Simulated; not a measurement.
# Quasiparticle gap of MoSSe/WS2 (heterobilayer), part 2 of 3

Wanted: the gap of MoSSe/WS2 (heterobilayer) with a many-body correction, and the time that it takes.

LDA, then G0W0 on it, plane waves, PAW. Known limits of the many-body steps: finite bands, screening cutoff and k mesh; no spin-orbit coupling in G0W0.

So far. Step 2 (Relaxing the structure): The program's warnings for this run: band table not solved further.

**3. The LDA band structure**

Level of this step: DFT, LDA, plane waves, PAW; PAW set soft_1.

Levels along a band path and on the mesh show where this functional puts the band edges.

The cell differs from the one that the last finished run ended in (c 46.000 → 41.700 Å).

input.yaml

```yaml
crystal:
  lattice:
    - [3.1550065893, 0.0, 0.0]
    - [-1.5775032947, 2.7323158554, 0.0]
    - [0.0, 0.0, 41.7]
  atoms:
    - { symbol: Mo, position: [0.3333333333, 0.6666666667, 0.4301214285] }
    - { symbol: S, position: [0.6666666667, 0.3333333333, 0.4668163373] }
    - { symbol: Se, position: [0.6666666667, 0.3333333333, 0.3893680195] }
    - { symbol: W, position: [0.0, 0.0, 0.5734614976] }
    - { symbol: S, position: [0.3333333333, 0.6666666667, 0.6106319805] }
    - { symbol: S, position: [0.3333333333, 0.6666666667, 0.5362741724] }
  periodic: [true, true, false]
kpoints:
  mp_grid: { grid: [9, 9, 1] }
  band_path:
    path:
      - [0, 0, 0]
      - [0.5, 0, 0]
      - [0.3333333333333, 0.3333333333333, 0]
      - [0, 0, 0]
    npoints: 10
hamiltonian:
  xc: lda
  pseudopotentials: { kind: paw, paw: { folder: soft_1 }, xc_functional: pbe }
scf:
  occupations: { method: fermi_dirac, width: 0.02 }
  n_extra_bands: 6
output:
  eigenvalues: true
  forces: true
  stress: true
  write_density: true
  write_potential: true
  elf: true
  volumetric_format: npy
```

Launch:

```
$ dft run input.yaml --threads 2 --pin off --max-ram 92160MiB --backend cuda --events-out ev --progress --plain --runs-dir out --devices 1 --max-vram 13GiB
```

Numbers of over 12 decimals in the logs are rounded to 6 here.

Log:

```text
[...]
GPUs: using 1 of 1 available (devices: 1).
[...]
GPU FFT provider: cuFFT
GPU libraries: cuBLAS 13.8.2, cuFFT 12.4.0, cuSOLVER 12.3.4
Crystal: 6 atoms, lattice volume = 359.474 Å³
Basis set: ecut = 420 eV, 6919 PW (Γ)
Bands: 37, of which v1, the nominal top of the filled ones, is band 31 counted from 1 (30 counted from 0)
Symmetry: 6 space group operations
[...]
k-points: 12 of 81 (time reversal used)
[...]
GPU buffer pool allocated for 165888 grid points (all kernels)
[...]
SCF iter   1: F=—  HF=-22972.307414 eV  |F-HF|=—  |Δ(HF+E_count)|=         —  Δρ=3.47e-2  dr2=6.03e0  ethr=3.10e-3  ⟨swp⟩=17.9  Hψ=3509  notcnv=0
[...]
SCF iter  13: F=-22970.631599 eV  HF=-22970.631599 eV  |F-HF|=5.91e-8  |Δ(HF+E_count)|=   2.37e-7  Δρ=3.57e-6  dr2=1.00e-7  ethr=1.61e-10  ⟨swp⟩=30.2  Hψ=5959  notcnv=0
SCF 1 converged in 13 iterations: F = -22970.631599 eV  dr2 = 1.00e-7
[...]
NSCF: frozen V_eff on 31 k-points
WARN: The output density's exchange-correlation potential varies sharply where the density is thin. Do not read a vacuum level from v_tot or v_xc, or from such a field of the output density. On a cell that repeats whose density bears no net charge and no dipole along the vacuum's axis use v_es (v_loc + v_h of the components); under efield.dipole_correction with no amplitude use v_es + v_field, which holds any externa [...]
SCF converged after 13 iterations
Free energy (F): -22970.631599 eV
[...]
Internal energy: -22970.631599 eV  (E = F + TS)
E sigma→0 (E₀):  -22970.631599 eV
Fermi energy:    -4.624145 eV
[...]
--- Forces (eV/Å), atoms counted from 1 ---
  atom   1  Mo     0.00000000    -0.00000000     0.00342711
  atom   2  S     -0.00000000     0.00000000    -0.00107445
  atom   3  Se     0.00000000     0.00000000    -0.00258035
  atom   4  W      0.00000000    -0.00000000     0.00028433
  atom   5  S      0.00000000     0.00000000     0.00110618
  atom   6  S      0.00000000     0.00000000    -0.00100594
  max |Σ_I F_I| component: 1.57e-4 eV/Å
--- 2D stress c σ (N/m, compression-positive) ---
        0.003842       0.000000       0.000000
        0.000000       0.003842       0.000000
        0.000000       0.000000       0.000000
  P = ½ c Tr σ = 0.0038 N/m
--- Band table (eV; the first three rows and the last of 12) ---
  k-point 0: bands = [... 27 lower, -6.9652, -6.9652, -6.1172, -5.0730, -2.8376, -2.8376, -2.6204, -2.6204, ... 2 higher]
  k-point 1: bands = [... 27 lower, -7.0065, -6.8615, -6.1220, -5.3797, -3.1884, -3.0328, -2.8130, -2.7961, ... 2 higher]
  k-point 2: bands = [... 27 lower, -7.2961, -7.0095, -6.4792, -6.2099, -3.9102, -3.2521, -3.2483, -2.8952, ... 2 higher]
  k-point 11: bands = [... 27 lower, -8.1278, -7.8548, -5.8769, -5.5954, -4.0177, -3.7533, -3.1438, -2.5398, ... 2 higher]
```

Elapsed: 7.7 s, on 1 × NVIDIA H100 80GB HBM3 (shared by 6 runs) with 2 threads of AMD EPYC 7R13 (Zen 3), shared host; peak memory 1.1 GiB.

This step gave:

| Item | Value |
| --- | --- |
| filled bands | 31 |
| gap | 0.8764 eV |
| valence top at | Γ |
| conduction bottom at | k = (0.167, 0.167, 0.000) |
| least direct gap | 1.578 eV |
| cell height | 41.7 Å |
| thickness between outer atoms | 9.227 Å |
| ionisation potential (top face) | 5.463 eV |
| electron affinity (top face) | 4.587 eV |

Over mesh and path the gap is 0.876 eV, from k = Γ to k = (0.167, 0.167, 0.000). The least direct gap found is 1.578 eV, at k = (0.333, 0.333, 0.000). On the 9×9×1 mesh alone the same run gives 0.947 eV, so that mesh misses an edge of LDA: 0.947 − 0.876 = +0.071 eV. The program's warnings for this run: xc potential rough in thin density.

The electronic bands at the labelled points (eV, zero at the top of the highest nominally filled band):

```
  point  band 28  band 29  band 30  band 31  band 32  band 33  band 34  band 35
      Γ    -1.89    -1.89    -1.04     0.00     2.24     2.24     2.45     2.45
halfway    -2.12    -2.02    -1.56    -1.34     1.13     1.73     1.86     2.13
      M    -1.75    -1.52    -1.38    -1.35     1.60     1.92     2.40     2.88
halfway    -2.81    -2.55    -1.05    -0.93     1.45     2.07     2.24     2.55
      K    -3.05    -2.78    -0.80    -0.52     1.06     1.32     1.93     2.53
halfway    -1.97    -1.78    -1.41    -1.39     0.88     1.56     1.70     1.99
      Γ    -1.89    -1.89    -1.04     0.00     2.24     2.24     2.45     2.45
```

Electrostatic potential energy in the ca plane at fractional y = 0.667, with atoms of Mo and S within 0.2 Å of it. With pseudopotentials it is smooth inside the atoms' cores, unlike the true potential.

Ten even steps from '0' (-51 eV) to '9' (0 eV), each cell a mean:
```
98767888888878999999987655789999999999999999
98766888888777899999987645789999999999999999
99877876678888999998788767888889999999999999
99988741015899999973247888752268999999999999
99998710002799999840104888611128999999999999
99998610002799999840204888611128999999999999
99998740015899999962136888741258999999999999
99888876567888999997778777887789999999999999
```
Columns run along c (16.0 Å, from fractional 0.36 to 0.75 of the cell; values clipped at the 3rd and 97th percentile), rows up along a (3.2 Å). Atoms in or near the plane, at fractional coordinates: Mo at (0.43, 0.33), S at (0.61, 0.33), S at (0.54, 0.33).

Valence density in the ca plane at fractional y = 0.667, with atoms of Mo and S within 0.2 Å of it. It is the smooth field of the valence electrons, not physical close to the nuclei.

Ten steps, logarithmic in the rise over the least value, from '0' (0.0 e/Å³) to '9' (6.9 e/Å³), each cell a mean:
```
00000000000012444433334444321112233455433321
00000000000013444433334444321112233455433221
00000000000012344444544443311123444444444432
00000000000001233457875432211245565433456554
00000000000001123479997432111356555433455565
00000000000001123479997432111356455433455465
00000000000001233458886432111245665433456654
00000000000012344445554443211124444444444443
```
Columns run along c (16.0 Å, from fractional 0.26 to 0.64 of the cell), rows up along a (3.2 Å). Atoms in or near the plane, at fractional coordinates: Mo at (0.43, 0.33), S at (0.61, 0.33), S at (0.54, 0.33).

**4. G0W0 on the 9×9×1 mesh**

G0W0 replaces the xc potential by a self-energy built once from the orbitals of the start. Levels are corrected in the window of bands that the input names, at points of the mesh.

This step: G0W0 on LDA, plane waves, PAW; PAW set soft_1.

input.yaml, the sections that differ from step 3:

```yaml
kpoints:
  mp_grid: { grid: [9, 9, 1] }
scf:
  occupations: { method: fixed }
  convergence: { dr2_threshold: 1.0e-10 }
gw:
  n_empty_bands: 530
  ecut_chi: 75.0
  qp_bands: [v2, c2]
  qp_kpoints: band_edges
  screening: { model: contour_deformation }
# crystal, hamiltonian: as in step 3
# output: removed
```

Log:

```text
GPUs: using 1 of 1 available (devices: 1).
[...]
GPU FFT provider: cuFFT
GPU libraries: cuBLAS 13.8.2, cuFFT 12.4.0, cuSOLVER 12.3.4
Crystal: 6 atoms, lattice volume = 359.474 Å³
Basis set: ecut = 420 eV, 6919 PW (Γ)
Bands: 38, of which v1, the nominal top of the filled ones, is band 31 counted from 1 (30 counted from 0)
Symmetry: 6 space group operations
[...]
k-points: 12 of 81 (time reversal used)
[...]
GPU buffer pool allocated for 165888 grid points (all kernels)
[...]
SCF iter   1: F=—  HF=-22972.305403 eV  |F-HF|=—  |Δ(HF+E_count)|=         —  Δρ=3.47e-2  dr2=6.02e0  ethr=3.10e-3  ⟨swp⟩=7.3  Hψ=2637  notcnv=0  defer=53
[...]
SCF iter  18: F=-22970.631599 eV  HF=-22970.631599 eV  |F-HF|=8.37e-11  |Δ(HF+E_count)|=  1.46e-10  Δρ=4.27e-8  dr2=2.65e-11  ethr=1.00e-12  ⟨swp⟩=2.6  Hψ=1284  notcnv=0
SCF 1 converged in 18 iterations: F = -22970.631599 eV  dr2 = 2.65e-11
[...]
the band table was solved once the SCF had ended and its energy, with any forces and stress, was formed, with the checks that follow a solve (2523 applications of the Hamiltonian). They found nothing against the state; the energy, forces and stress were not computed again (output.eigenvalues in the input reference)
[...]
WARN: eigensolver did not converge (k=4): 2 band(s) unlocked after 6 eigensolves, warm-restarted (20 sweeps on the last) at ethr=1.06e-11 eV (storage-precision floor; scheduled 1.00e-12 eV) (lowest unlocked band 564, counted from 0; max residual 3.22e-4 eV among the unlocked bands, 3.22e-4 eV over every band; other slots of this pass that fall short are told together in one closing line; warning suppressed until the next SCF loop or pass starts)
G₀W₀ screening: q 1/12
[... further progress lines ...]
[...]
SCF converged after 18 iterations
Free energy (F): -22970.631599 eV
[...]
Internal energy: -22970.631599 eV  (E = F + TS)
E sigma→0 (E₀):  -22970.631599 eV
Fermi energy:    -5.072855 eV
[...]
--- Band table (eV; the first three rows and the last of 12) ---
  k-point 0: bands = [... 27 lower, -6.9649, -6.9649, -6.1170, -5.0729, -2.8374, -2.8374, -2.6203, -2.6203, ... 3 higher]
  k-point 1: bands = [... 27 lower, -7.0063, -6.8613, -6.1218, -5.3796, -3.1882, -3.0326, -2.8128, -2.7959, ... 3 higher]
  k-point 2: bands = [... 27 lower, -7.2958, -7.0093, -6.4790, -6.2098, -3.9100, -3.2519, -3.2480, -2.8950, ... 3 higher]
  k-point 11: bands = [... 27 lower, -8.1276, -7.8546, -5.8766, -5.5952, -4.0174, -3.7532, -3.1435, -2.5396, ... 3 higher]
--- G₀W₀: contour deformation, 7 samples at zero and on the imaginary axis and 2 off it, 81 q-points, 530 empty bands' worth ---
  eigenvalues of the whole cell's RPA ε∞ on this k-mesh (on a slab, of 1 + 4πα/V) = 1.2482, 5.1663, 5.1663; static W/v taken at q = 0 is 0.366223
  band pass: the eigensolver left bands unlocked in 1 slot; of largest residual, k=4: 1 band unlocked, the lowest band 565 (counted from 1), max residual 3.22e-4 eV over all its bands; `*` marks the rows of those k-points, and any row can be off: every row's sums read bands of every k-point
  bands read: the sum over 561 bands ends inside a degenerate multiplet in 1 slot, whose members it reads at an even weight; the widest, k=0: bands 561 to 562 (counted from 1) at 1/2 each
  gw.qp_kpoints: band_edges: 11 of 12 stored k-points solved, in 1 pass; an edge of the gap read off the rows below is read off those points alone
    valence top: of the k-points left out ik 8 came nearest to being solved in a further pass, in band 30 (counted from 1, as in the quasiparticle table): it holds the edge there only if its correction is more favourable than any solved in that band by at least 0.985 eV; those differ by 0.313 eV
    conduction bottom: of the k-points left out ik 8 came nearest to being solved in a further pass, in band 32 (counted from 1, as in the quasiparticle table): it holds the edge there only if its correction is more favourable than any solved in that band by at least 0.600 eV; those differ by 0.203 eV
    ik  band        ε_KS         Σx   Σc(E_QP)       V_xc       Z   E_QP_lin       E_QP  E_QP is
     0    30     -6.1170   -18.3705     1.0606   -17.3979  0.7352    -6.0291    -6.0289  root
     0    31     -5.0729   -19.1775     0.6773   -18.6381  0.7444    -4.9351    -4.9349  root
     0    32     -2.8374   -13.8599    -4.0513   -18.7011  0.7321    -2.0290    -2.0475  root
     0    33     -2.8374   -13.8599    -4.0513   -18.7011  0.7321    -2.0290    -2.0475  root
     1    30     -6.1218   -18.6310     1.1430   -17.5689  0.7355    -6.0410    -6.0409  root
     1    31     -5.3796   -19.1969     0.8459   -18.4734  0.7434    -5.2574    -5.2571  root
     1    32     -3.1882   -13.5502    -3.8920   -18.2326  0.7378    -2.3794    -2.3977  root
     1    33     -3.0326   -13.8164    -4.0598   -18.6637  0.7345    -2.2276    -2.2451  root
     2    30     -6.4790   -18.9889     1.3416   -17.7441  0.7304    -6.3824    -6.3822  root
     2    31     -6.2098   -19.0798     1.1784   -17.9872  0.7384    -6.1241    -6.1239  root
     2    32     -3.9100   -13.3581    -3.7584   -17.8828  0.7423    -3.1297    -3.1438  root
     2    33     -3.2519   -13.5018    -3.9436   -18.2340  0.7463    -2.4481    -2.4633  root
     3    30     -6.7994   -19.4282     1.6594   -17.8343  0.7343    -6.7340    -6.7338  root
     3    31     -6.7410   -18.7968     1.4369   -17.4077  0.7337    -6.6933    -6.6932  root
     3    32     -3.7621   -13.9242    -4.0486   -18.7823  0.7340    -2.9347    -2.9526  root
     3    33     -3.5243   -15.4108    -4.0610   -20.3389  0.7258    -2.6357    -2.6573  root
     4    30     -6.5221   -18.2545     1.4173   -16.8098  0.7418    -6.5495    -6.5494  root *
     4    31     -6.4646   -18.7545     1.6616   -17.0754  0.7434    -6.4820    -6.4820  root *
     4    32     -3.4991   -16.5575    -4.3978   -21.9193  0.7182    -2.5064    -2.5352  root *
     4    33     -3.2676   -14.7180    -4.5186   -20.0950  0.7182    -2.3836    -2.4091  root *
     5    30     -6.2605   -18.9961     1.3259   -17.7388  0.7349    -6.1921    -6.1919  root
     5    31     -5.9395   -19.2014     1.1118   -18.1871  0.7401    -5.8421    -5.8419  root
     5    32     -3.8230   -13.3921    -3.7005   -17.8594  0.7429    -3.0420    -3.0562  root
     5    33     -3.3719   -13.7466    -4.0133   -18.5878  0.7453    -2.5277    -2.5440  root
     6    30     -6.5566   -19.4191     1.3691   -18.1608  0.7323    -6.4462    -6.4459  root
     6    31     -6.4915   -19.4671     1.3678   -18.2060  0.7334    -6.3850    -6.3847  root
     6    32     -4.1253   -13.5305    -3.6607   -17.9534  0.7431    -3.3499    -3.3630  root
     6    33     -3.4355   -13.9646    -3.8865   -18.6392  0.7430    -2.6321    -2.6474  root
     7    30     -6.4174   -19.0453     1.3043   -17.8091  0.7391    -6.3495    -6.3494  root
     7    31     -6.3590   -19.1113     1.2423   -17.9837  0.7361    -6.2446    -6.2444  root
     7    32     -3.7813   -14.4295    -3.9500   -19.1980  0.7337    -2.9451    -2.9627  root
     7    33     -3.2102   -15.9299    -4.6017   -21.4563  0.7139    -2.2548    -2.2855  root
     9    30     -6.4673   -19.3632     1.1581   -18.3917  0.7296    -6.2813    -6.2806  root
     9    31     -6.3517   -19.4192     1.1842   -18.3541  0.7372    -6.2329    -6.2327  root
     9    32     -4.0041   -13.7656    -3.6898   -18.2160  0.7415    -3.2300    -3.2435  root
     9    33     -3.2701   -13.6637    -3.9485   -18.4047  0.7464    -2.4622    -2.4777  root
    10    30     -6.1274   -18.9686     0.7573   -18.4453  0.7335    -5.8942    -5.8934  root
    10    31     -5.9805   -18.9273     0.8044   -18.2481  0.7451    -5.8556    -5.8553  root
    10    32     -3.7586   -15.6096    -3.9671   -20.4415  0.7270    -2.8732    -2.8938  root
    10    33     -3.2057   -15.7299    -3.8797   -20.4334  0.7413    -2.3651    -2.3819  root
    11    30     -5.8766   -19.0368     0.4769   -18.8459  0.7340    -5.5917    -5.5905  root
    11    31     -5.5952   -18.9231     0.4686   -18.6179  0.7487    -5.4322    -5.4318  root
    11    32     -4.0174   -16.0638    -3.8343   -20.7874  0.7292    -3.1079    -3.1282  root
    11    33     -3.7532   -15.8112    -3.5627   -20.2031  0.7499    -2.9101    -2.9241  root
```

Elapsed: 1.8 min, on 1 × NVIDIA H100 80GB HBM3 (shared by 6 runs) with 2 threads; peak memory 2.8 GiB.

Numbers from this step:

```yaml
bands_summed: 561
plane_waves_in_the_screening_matrix: 515
q_points_in_the_mesh: 81
g0w0_gap_over_the_corrected_points: 1.572 eV
k_of_the_valence_top: 0, 0, 0
k_of_the_conduction_bottom: 0.1111, 0.2222, 0
starting_gap_on_the_mesh: 0.9476 eV
z_at_the_valence_top: 0.7444
z_at_the_conduction_bottom: 0.7431
least_direct_g0w0_gap_over_the_corrected_points: 2.304 eV
```

Over 11 of 12 irreducible mesh points the G0W0 gap is 1.572 eV, from k = Γ to k = (0.111, 0.222, 0.000). The LDA gap of this run on the mesh is 0.948 eV. The two states that bound the G0W0 gap lie that far apart at the start, so the correction of the gap is 1.572 − 0.948 = +0.624 eV. The program's warnings for this run: eigensolver not converged; metallic iterate.

Labels follow the order of the start: v1 is the top filled band, c1 the lowest empty one; levels that stay degenerate share a row, the window can cut a multiplet, doubted levels are not marked in this list, bands outside the window were not corrected, and the list may be a part of the corrected levels. Levels before and after the correction, in eV, zero at the valence-band top of each column:

```csv
,conduction bottom,valence top
Kohn-Sham,0.95,0.00
G0W0,1.57,0.00
```

```
                        level  occupation  energy (eV)
Kohn-Sham                Γ v2           2       -1.044
Kohn-Sham                Γ v1           2        0.000
Kohn-Sham             Γ c1-c2           0        2.236
Kohn-Sham  (0.111 0.222 0) v2           2       -1.484
Kohn-Sham  (0.111 0.222 0) v1           2       -1.419
Kohn-Sham  (0.111 0.222 0) c1           0        0.948
Kohn-Sham  (0.111 0.222 0) c2           0        1.637
     G0W0                Γ v2           2       -1.094
     G0W0                Γ v1           2        0.000
     G0W0             Γ c1-c2           0        2.887
     G0W0  (0.111 0.222 0) v2           2       -1.511
     G0W0  (0.111 0.222 0) v1           2       -1.450
     G0W0  (0.111 0.222 0) c1           0        1.572
     G0W0  (0.111 0.222 0) c2           0        2.287
```

The parts of the quasiparticle energy for the two states that bound the G0W0 gap, in eV on the run's own scale (QP = start + Σx + Σc − Vxc, with Σc at the quasiparticle energy):

| edge | k | band | start | Σx | Σc | Vxc | Z | QP |
| --- | --- | --- | --- | --- | --- | --- | --- | --- |
| valence top | Γ | 31 | −5.073 | −19.177 | 0.677 | −18.638 | 0.744 | −4.935 |
| conduction bottom | (0.111, 0.222, 0.000) | 32 | −4.125 | −13.530 | −3.661 | −17.953 | 0.743 | −3.363 |

(Continued in part 3 of 3.)

[Paths, hosts, dates, memory and timing lines, banners, echoed tables and standing remarks are left out of the program output.]

[Logs are printed without paths, hosts, clocks, repeated set-up lines and the standing remarks that a program may print on its own settings, such as how far it seeks lower states.]

[Runs of the session that timed out or met a known fault of the program may be left out.]

[Cells called generated may have been cut or substituted from an entry of the Crystallography Open Database or the Materials Project.]

[Hosts, paths, dates, database ids (printed as entryN), source tags and the programs' standing remarks are cut or masked in the printed files.]
